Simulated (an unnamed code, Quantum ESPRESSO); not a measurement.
# Evanescent states of CsCl, caesium chloride type, lattice constant set to 3.972 Å, part 4 of 4

How good a tunnel barrier is CsCl, caesium chloride type, lattice constant set to 3.972 Å?

Quantum ESPRESSO 7.5; plane-wave DFT, LDA, GBRV ultrasoft pseudopotentials; cross-check by the unnamed code with PAW datasets.

So far. Step 2 (Self-consistent run): The run needed 7 iterations to bring the estimated error under 1e-09 Ry.

The structure was built from a prototype and need not be the compound's stable phase.

## Step 6: The same in the unnamed code

A second code with its own PAW datasets, on the same atoms.

Level of this step: plane-wave DFT, LDA, unnamed-code PAW (unnamed code).

Input file input.yaml:

```yaml
crystal:
  lattice:
    - [3.972, 0.0, 0.0]
    - [0.0, 3.972, 0.0]
    - [0.0, 0.0, 3.972]
  atoms:
    - { symbol: Cs, position: [0.0, 0.0, 0.0] }
    - { symbol: Cl, position: [0.5, 0.5, 0.5] }
kpoints:
  mp_grid: { grid: [6, 6, 6] }
hamiltonian:
  xc: lda
scf:
  occupations: { method: fixed }
  convergence: { dr2_threshold: 1.0e-09 }
output:
  transmission:
    leads: [[0, 0]]
    kpoints: [[0, 0], [0.5, 0], [0.5, 0.5], [0.25, 0]]
    e_range: [-1.92, 7.44]
    de: 0.24
```

Started as:

```
dft run input.yaml --threads 2 --pin off --max-ram 4096MiB --backend cpu --events-out ev --progress --plain --runs-dir out
```

Numbers of over 12 decimals in the logs are rounded to 6 here.

The log of the run:

```text
Engine: dft, x86_64-unknown-linux-gnu
Pseudopotentials: kind: paw
Pseudopotential: Cs, paw, valence charge 9, recommended cutoff 420 eV (normal), Cs.paw
Pseudopotential: Cl, paw, valence charge 7, recommended cutoff 420 eV (normal), Cl.paw
Functional definition: SPW92
  exchange = slater_x
  correlation = pw_c
Crystal: 2 atoms, lattice volume = 62.665 Å³
Basis set: ecut = 420 eV, 1237 PW (Γ)
Bands: 12, of which v1, the nominal top of the filled ones, is band 8 counted from 1 (7 counted from 0)
Symmetry: 48 space group operations
Space group: Pm-3m (ITA 221), of the structure as read, at distance tolerance 4.0e-5 Å
k-points: 20 of 216
Non-local potential: Cs, projectors of the file, l = 0: 3, l = 1: 2, l = 2: 2, l = 3: 2
Non-local potential: Cl, projectors of the file, l = 0: 2, l = 1: 2, l = 2: 2
PAW form: soft (Blöchl's): semilocal exchange-correlation on the pseudo side does not see the compensation charge
PAW frozen core: Cs, regenerated for the run's functional, and the local potential with it (the file was generated under x = pbe(κ = 0.804, μ = 0.219515), c = pbe(β = 0.066725))
PAW frozen core: Cl, regenerated for the run's functional, and the local potential with it (the file was generated under x = pbe(κ = 0.804, μ = 0.219515), c = pbe(β = 0.066725))
PAW one-centre angular grid: Cs, 194 points (default); XC on 64 Gauss nodes
PAW one-centre angular grid: Cl, 110 points (default); XC on 64 Gauss nodes
Initial density: superposition of atomic densities (neutral atoms: chi_scale 0, normalization atom), corrected by the library's trained network
Initial wavefunctions: pseudopotential atomic-orbital guess
Functional: x = slater, c = lda
SCF iter   1: F=—  HF=-6552.987002 eV  |F-HF|=—  |Δ(HF+E_count)|=         —  Δρ=5.57e-3  dr2=2.20e-2  ethr=1.77e-3  ⟨swp⟩=4.7  Hψ=1312  notcnv=0  defer=35
preconditioner: auto → none  [insulator: Δε(μ)=4.846 eV  Ē_g=12.136 eV  n_scr=6 (ndim 8)  ℏωp=17.6 eV  f_vac=0.000  ε∞_Penn≈3.1]
SCF iter   2: F=—  HF=-6552.980236 eV  |F-HF|=—  |Δ(HF+E_count)|=   6.77e-3  Δρ=2.55e-3  dr2=2.26e-3  ethr=1.37e-4  ⟨swp⟩=2.5  Hψ=581  notcnv=0  defer=37
SCF iter   3: F=—  HF=-6552.979728 eV  |F-HF|=—  |Δ(HF+E_count)|=   5.08e-4  Δρ=1.08e-3  dr2=4.44e-4  ethr=1.41e-5  ⟨swp⟩=2.1  Hψ=375  notcnv=0  defer=37
SCF iter   4: F=—  HF=-6552.979642 eV  |F-HF|=—  |Δ(HF+E_count)|=   8.59e-5  Δρ=7.04e-5  dr2=2.83e-6  ethr=2.77e-6  ⟨swp⟩=1.5  Hψ=302  notcnv=0  defer=21
SCF iter   5: F=—  HF=-6552.979642 eV  |F-HF|=—  |Δ(HF+E_count)|=   3.44e-7  Δρ=2.81e-5  dr2=2.85e-7  ethr=1.77e-8  ⟨swp⟩=2.5  Hψ=401  notcnv=0  defer=2
SCF iter   6: F=—  HF=-6552.979640 eV  |F-HF|=—  |Δ(HF+E_count)|=   1.63e-6  Δρ=5.60e-6  dr2=2.90e-8  ethr=1.78e-9  ⟨swp⟩=2.2  Hψ=403  notcnv=0
SCF iter   7: F=—  HF=-6552.979640 eV  |F-HF|=—  |Δ(HF+E_count)|=   1.19e-8  Δρ=1.15e-6  dr2=1.31e-9  ethr=1.81e-10  ⟨swp⟩=2.9  Hψ=403  notcnv=0
SCF iter   8: F=-6552.979640 eV  HF=-6552.979640 eV  |F-HF|=4.55e-12  |Δ(HF+E_count)|=  5.21e-10  Δρ=1.43e-7  dr2=1.21e-11  ethr=6.25e-12  ⟨swp⟩=3.4  Hψ=911  notcnv=0
SCF 1 converged in 8 iterations: F = -6552.979640 eV  dr2 = 1.21e-11
  greatest PAW one-centre occupation: 0.928 electrons in one spin orbital (limit 2), on the Cs atom at site 0 (counted from 0), in its partial waves of l = 0
transmission: 6 of 24 steps passed
transmission: 12 of 24 steps passed
transmission: 18 of 24 steps passed
transmission: 24 of 24 steps passed
SCF converged after 8 iterations
Free energy (F): -6552.979640 eV
Harris-Foulkes:  -6552.979640 eV  (|F-HF|=4.55e-12)
Internal energy: -6552.979640 eV  (E = F + TS)
E sigma→0 (E₀):  -6552.979640 eV
Fermi energy:    3.786004 eV
--- Per-component energies (eV) ---
  E_band       = -41.815144
  E_kinetic    = 305.385393
  E_local      = -384.407678  (includes V_loc(G=0)·N_el)
  E_nonlocal   = 62.833500
  E_hartree    = 122.904848
  E_xc         = -280.237112
  E_vxc        = -250.048903  (∫ρ·V_xc dr)
  E_paw        = -5528.171635  (= ΣΔE_a)
  E_vpaw       = -21.387309  (= ΣTr[D̂ρ^β])
  E_aug_tail   = 0.000098  (compensation charges beyond the density's cutoff)
  E_ewald      = -851.748102
  E_core_change = 0.461048  (= ΣΔE_core)
  E_smearing   = -0.000000  (= −TS)
  E_closure    = 0.000000  (closes the sum)
  Σ components = -6552.979640   (vs F -6552.979640, Δ=0.00e0)
--- Band table (eV; the first three rows and the last of 20) ---
  k-point 0: bands = [... 4 lower, -1.8454, 3.7860, 3.7860, 3.7860, 8.7813, 8.7813, 9.1862, 14.1081]
  k-point 1: bands = [... 4 lower, -1.7909, 3.3311, 3.6964, 3.6964, 8.9887, 9.5238, 9.9512, 13.8333]
  k-point 2: bands = [... 4 lower, -1.6762, 2.5979, 3.5074, 3.5074, 9.5479, 10.9573, 11.7969, 13.2763]
  k-point 19: bands = [... 4 lower, -2.5533, 2.3077, 2.3077, 2.3077, 12.6376, 12.6376, 12.6376, 14.5738]
--- Transmission ---
  basis      : 137 plane waves across, 6 finite elements along
  points     : 4, as listed
  energies   : 40 from -1.920000 to 7.440000 eV about the Fermi level, 0.240000 eV apart; the leads are filled to 2.497638 eV, and channels, transmission and decay are at 2.400000 eV
  crystal 0  : Cs1Cl1, at the sites [0, 0], period 3.9720 Å: whole cells are its period
    offset         : up to 0.0000 Å between an atom of the period and one for which it stands
    channels       : 0.000000e0 a spin
    conductance    : none, the energies end too early or step too widely for 300 K: set another output.transmission.e_range or a lower de, or, where they end at an eighth of basis.ecutwfc, a higher one
    slowest decay  : 0.3541 /Å at (0.0000, 0.0000)
```

Wall time 20 s (2 threads of Intel Xeon Platinum 8259CL at 2.50GHz (Skylake/Cascade Lake), shared host); peak memory 0.44 GiB; 24 s of CPU time.

Read from the output:

| Item | Value |
| --- | --- |
| free energy | -6552.9796 eV |
| gap by band count | 4.995 eV |
| symmetry operations | 48 |
| slowest decay at the grid energy nearest mid-gap | 0.3541 Å⁻¹ |
| peak of the smallest κ at the zone centre | 0.3541 Å⁻¹ |
| peak of the smallest κ at (1/2, 0) | 0.5716 Å⁻¹ |
| peak of the smallest κ at (1/2, 1/2) | 0.3804 Å⁻¹ |
| peak of the smallest κ at (1/4, 0) | 0.4888 Å⁻¹ |
| valence top, on the run's zero | 3.786 eV |

K across = (0, 0) in the cell's reciprocal vectors; values within 0.0025 1/Å of each other count once, columns are sorted by size at each energy, a dash where no further value was kept. Table of Im kz of the slowest decaying states by energy, zero at the highest filled level of the SCF mesh:

```tsv
energy (eV)	decay 1 (Å⁻¹)	decay 2 (Å⁻¹)	decay 3 (Å⁻¹)
-1.92	0.287	0.555	0.657
-1.68	0.190	0.555	0.630
-1.44	0.554	0.596	1.37
-1.20	0.552	1.34	1.45
-0.96	0.492	0.549	1.32
-0.72	0.404	0.546	1.29
-0.48	0.241	0.541	1.27
-0.24	0.536	1.24	1.34
0.00	0.00243	0.530	1.21
0.24	0.166	0.387	0.523
0.72	0.264	0.507	0.621
0.96	0.292	0.498	0.705
1.20	0.313	0.488	0.790
1.44	0.329	0.477	0.946
1.68	0.340	0.465	0.951
1.92	0.348	0.452	0.952
2.16	0.352	0.438	0.923
2.40	0.354	0.423	0.885
2.64	0.353	0.407	0.845
2.88	0.350	0.389	0.802
3.12	0.344	0.370	0.757
3.36	0.336	0.348	0.709
3.60	0.324	0.657	0.921
3.84	0.299	0.310	0.600
4.08	0.268	0.293	0.536
4.32	0.233	0.271	0.463
4.56	0.189	0.245	0.374
4.80	0.128	0.212	0.252
5.28	0.0985	0.839	1.28
5.52	0.824	1.25	1.26
5.76	0.808	1.22	1.24
6.00	0.791	1.19	1.21
6.24	0.0515	0.772	1.16
6.48	0.152	0.753	1.13
6.72	0.191	0.733	1.09
6.96	0.210	0.711	1.06
7.20	0.217	0.689	1.02
7.44	0.215	0.664	0.982
```

K across = (0, 0) in the cell's reciprocal vectors. Table of Re kz of states that move upwards by energy, zero at the highest filled level of the SCF mesh:

```tsv
energy (eV)	channel 1 (Å⁻¹)	channel 2 (Å⁻¹)	channel 3 (Å⁻¹)
-1.92	-	-	-
-1.44	-0.676	-	-
-0.96	-0.437	-	-
-0.48	-0.272	-	-
-0.24	-0.472	-0.472	-0.183
0.00	-	-	-
0.24	-	-	-
0.72	-	-	-
1.20	-	-	-
1.68	-	-	-
2.16	-	-	-
2.64	-	-	-
2.88	-	-	-
3.36	-	-	-
3.84	-	-	-
4.32	-	-	-
4.80	-	-	-
5.28	0.159	0.310	-
5.76	0.177	0.268	0.527
6.00	0.231	0.313	0.626
6.48	0.318	0.398	-
6.96	0.390	0.486	-
7.44	0.454	0.586	-
```

K across = (1/2, 0) in the cell's reciprocal vectors; values within 0.0025 1/Å of each other count once, columns are sorted by size at each energy, a dash where no further value was kept. Table of Im kz of the slowest decaying states by energy, zero at the highest filled level of the SCF mesh:

```tsv
energy (eV)	decay 1 (Å⁻¹)	decay 2 (Å⁻¹)	decay 3 (Å⁻¹)
-1.92	0.246	0.716	0.961
-1.44	0.653	0.848	0.957
-0.96	0.555	0.680	0.889
-0.48	0.210	0.330	0.825
-0.24	0.243	0.326	0.472
0.00	0.340	0.356	0.439
0.24	0.406	0.492	0.508
0.72	0.490	0.546	0.614
1.20	0.538	0.573	0.623
1.68	0.563	0.586	0.618
2.16	0.572	0.588	0.604
2.64	0.555	0.567	0.580
2.88	0.538	0.560	0.566
3.36	0.503	0.531	0.538
3.84	0.465	0.488	0.504
4.32	0.423	0.434	0.456
4.80	0.366	0.374	0.390
5.28	0.274	0.288	0.315
5.76	0.109	0.233	0.481
6.00	0.169	0.465	0.526
6.48	0.0639	0.430	0.459
6.96	0.174	0.376	0.389
7.44	0.176	0.266	0.284
```

K across = (1/2, 1/2) in the cell's reciprocal vectors; values within 0.0025 1/Å of each other count once, columns are sorted by size at each energy, a dash where no further value was kept. Im kz of the slowest decaying states against energy, zero at the highest filled level of the SCF mesh:

```tsv
energy (eV)	decay 1 (Å⁻¹)	decay 2 (Å⁻¹)	decay 3 (Å⁻¹)
-1.92	0.309	0.315	0.516
-1.68	0.216	0.519	-
-1.44	0.521	-	-
-1.20	0.522	-	-
-0.96	0.523	-	-
-0.72	0.522	-	-
-0.48	0.520	-	-
-0.24	0.221	0.518	-
0.00	0.143	0.309	0.515
0.24	0.220	0.370	0.511
0.72	0.300	0.453	0.501
0.96	0.325	0.484	0.494
1.20	0.344	0.487	0.510
1.44	0.357	0.479	0.533
1.68	0.368	0.471	0.552
1.92	0.374	0.461	0.569
2.16	0.379	0.451	0.584
2.40	0.380	0.440	0.597
2.64	0.380	0.427	0.608
2.88	0.377	0.414	0.618
3.12	0.372	0.400	0.627
3.36	0.365	0.385	0.635
3.60	0.356	0.368	0.641
3.84	0.345	0.349	0.647
4.08	0.329	0.652	1.08
4.32	0.307	0.315	0.656
4.56	0.282	0.295	0.660
4.80	0.254	0.272	0.664
5.28	0.181	0.208	0.672
5.52	0.127	0.161	0.677
5.76	0.0842	0.689	0.792
6.00	0.717	-	-
6.24	0.691	-	-
6.48	0.663	1.49	-
6.72	0.631	1.46	-
6.96	0.596	1.44	-
7.20	0.556	1.41	-
7.44	0.462	0.552	1.39
```

K across = (1/4, 0) in the cell's reciprocal vectors; values within 0.0025 1/Å of each other count once, columns are sorted by size at each energy, a dash where no further value was kept. Table of Im kz of the slowest decaying states by energy, zero at the highest filled level of the SCF mesh:

```tsv
energy (eV)	decay 1 (Å⁻¹)	decay 2 (Å⁻¹)	decay 3 (Å⁻¹)
-1.92	0.473	0.560	0.780
-1.68	0.462	0.515	0.764
-1.20	0.367	0.415	0.715
-0.96	0.126	0.357	0.676
-0.72	0.232	0.300	0.617
-0.24	0.323	0.810	1.01
0.00	0.319	0.417	0.680
0.24	0.391	0.493	0.761
0.72	0.453	0.597	0.803
0.96	0.470	0.634	0.750
1.20	0.480	0.662	0.705
1.68	0.489	0.643	0.694
1.92	0.487	0.622	0.701
2.16	0.482	0.606	0.704
2.64	0.463	0.582	0.700
2.88	0.449	0.573	0.694
3.36	0.416	0.555	0.676
3.60	0.396	0.546	0.664
3.84	0.374	0.537	0.650
4.32	0.322	0.515	0.616
4.56	0.290	0.503	0.595
4.80	0.253	0.490	0.572
5.28	0.136	0.457	0.516
5.52	0.437	0.480	0.604
5.76	0.412	0.438	0.525
6.24	0.257	0.295	0.378
6.48	0.231	0.290	0.333
6.72	0.236	0.275	0.279
7.20	0.217	0.315	0.477
7.44	0.262	0.345	0.437
```

## Step 7: The arithmetic

T falls as exp(−2κd). With κ = 0.354 1/Å, 10 Å of barrier pass exp(−2 × 0.354 × 10) = 8.4e-4 of that channel, interfaces aside.

## Step 8: Results

* gap on the SCF mesh: 5.00 eV
* smallest κ at mid-gap among the four k points, at the zone centre: 0.354 Å⁻¹
* peak of the smallest κ in the stop band at the zone centre: 0.354 Å⁻¹
* peak of the smallest κ in the stop band at (1/2, 0): 0.573 Å⁻¹
* peak of the smallest κ in the stop band at (1/2, 1/2): 0.381 Å⁻¹
* peak of the smallest κ in the stop band at (1/4, 0): 0.489 Å⁻¹
* energy of the peak at the zone centre, over the highest filled level: 2.40 eV
* peak at the zone centre by the unnamed code: 0.354 Å⁻¹

**Reading.** With a gap of 5.00 eV on the mesh, the smallest κ at mid-gap among the four k points, at the zone centre is 0.354 Å⁻¹ (LDA, GBRV ultrasoft). For a barrier with the Fermi level at mid-gap the slowest state found, at the zone centre, loses a factor of ten in probability every 3.3 Å or so. Stop bands away from the zone centre are mostly wider than the gap, so their peaks can lie above the conduction bottom. At the zone centre pwcond's peak is 0.354 and the unnamed code's 0.354 1/Å, 0 % apart. A semilocal gap is too small, often by a third to a half and by more in narrow-gap crystals, so real barriers decay faster. Spin-orbit coupling is left out; depending on the atoms that carry the levels of interest, it can split and shift them by tens to hundreds of meV.

[Logs are printed without paths, hosts, clocks, repeated set-up lines and the standing remarks that a program may print on its own settings, such as how far it seeks lower states.]

[Hosts, paths, dates, database ids (printed as entryN), source tags and the programs' standing remarks are cut or masked in the printed files.]

[Maps of the electrostatic potential energy from the unnamed code leave out the sawtooth potential of an applied field or a dipole correction, so their vacuum need not be flat; planar profiles and work functions include it.]
